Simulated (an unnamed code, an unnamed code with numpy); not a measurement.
# InP (4H polytype, cell built by hand): Seebeck coefficient, 600 K against p-type doping, fitted and tested on a withheld row

System: InP (4H polytype, cell built by hand), 4 In and 4 P in the cell, space group P6_3mc. Cell as run: a = 4.174, b = 4.174, c = 13.661 Å, angles 90.0, 90.0, 120.0°, 8 atoms. From the study “Carriers in InP (4H polytype, cell built by hand)”.

Method: DFT r2SCAN, scalar-relativistic, plane waves, PAW; PAW set soft_1 (unnamed code). Settings shared by all rows: cutoff 500 eV. Semilocal functionals usually give gaps that are too small, and light masses that are too light along with them. Spin–orbit coupling is left out, which can shift and split bands of the heavier elements. The cell was built by hand with ideal stacking and relaxed free-standing, without a substrate.

Boltzmann transport in rigid bands with a constant relaxation time, without phonon drag. Mean of the diagonal.

Results; the value marked ? is withheld:

| p-type doping (cm⁻³) | Seebeck coefficient, 600 K (μV/K) |
| --- | --- |
| 1.000e17 | 801.6 |
| 1.000e18 | 603.6 |
| 3.000e18 | 509.1 |
| 1.000e19 | ? |
| 3.000e19 | 311.7 |
| 1.000e20 | 211.7 |
| 3.000e20 | 130.5 |
| 1.000e21 | 70.8 |

Choose a law, fit it, and give the withheld Seebeck coefficient, 600 K (p-type doping = 1.000e19 cm⁻³).

**Law.** For a non-degenerate semiconductor the Seebeck coefficient moves by (k/e) ln 10 = 198 μV/K for each decade of carriers, a straight line in log10 n. Only rows with |S| over 200 μV/K (a picked bound, near the onset of degeneracy) and past any maximum of |S| are used. In symbols, S = c0 + c1 log10 n, with Seebeck coefficient, 600 K in μV/K.

**Fit.** Least squares on 5 rows: the means are 18.5908 for log10 n and 487.54 for the value; the sums about the means are Sxx = 5.66383 and Sxy = -1115.17. So c1 = Sxy/Sxx = -196.893 and c0 = 487.54 − c1 × 18.5908 = 4147.95.

| p-type doping (cm⁻³) | log10 n | computed | fit | computed − fit |
| --- | --- | --- | --- | --- |
| 1.000e17 | 17 | 801.6 | 800.77 | 0.83 |
| 1.000e18 | 18 | 603.6 | 603.88 | -0.28 |
| 3.000e18 | 18.477 | 509.1 | 509.96 | -0.86 |
| 3.000e19 | 19.477 | 311.7 | 313.07 | -1.37 |
| 1.000e20 | 20 | 211.7 | 210.09 | 1.61 |

The slope is -197 μV/K a decade, 99 % of the non-degenerate 198.

**Prediction.** At p-type doping = 1.000e19 cm⁻³, log10 n = 19, so the law predicts 406.98 μV/K. The computed value is 405.6 μV/K, 1.38 below the prediction (0.3 % of it). The row lies between fitted rows, so this is an interpolation. The miss is 1.3 times the rms residual of the fit, 1.09.

Wall times in the study that this comes from, which may hold more runs than are used here (unnamed code, r2SCAN, InP, 8 atoms, k-mesh 6×6×2, cutoff 500 eV), all on 4 threads of Intel Xeon at 2.50GHz (Skylake/Cascade Lake), shared host:

| run | dense mesh | runs | wall time |
| --- | --- | --- | --- |
| SCF | – | 1 | 15 s |
| cell relaxation | – | 2 | 57 to 70 s each |
| SCF, dense-mesh levels and bands, from a saved state | 12×12×4 | 1 | 63 s |
| SCF and states at listed k-points, from a saved state | – | 1 | 1.7 min |

Each time is that of one step. Some steps read the files of earlier runs, which need not all be listed here.

[Hosts, paths, dates, database ids (printed as entryN), source tags and the programs' standing remarks are cut or masked in the printed files.]
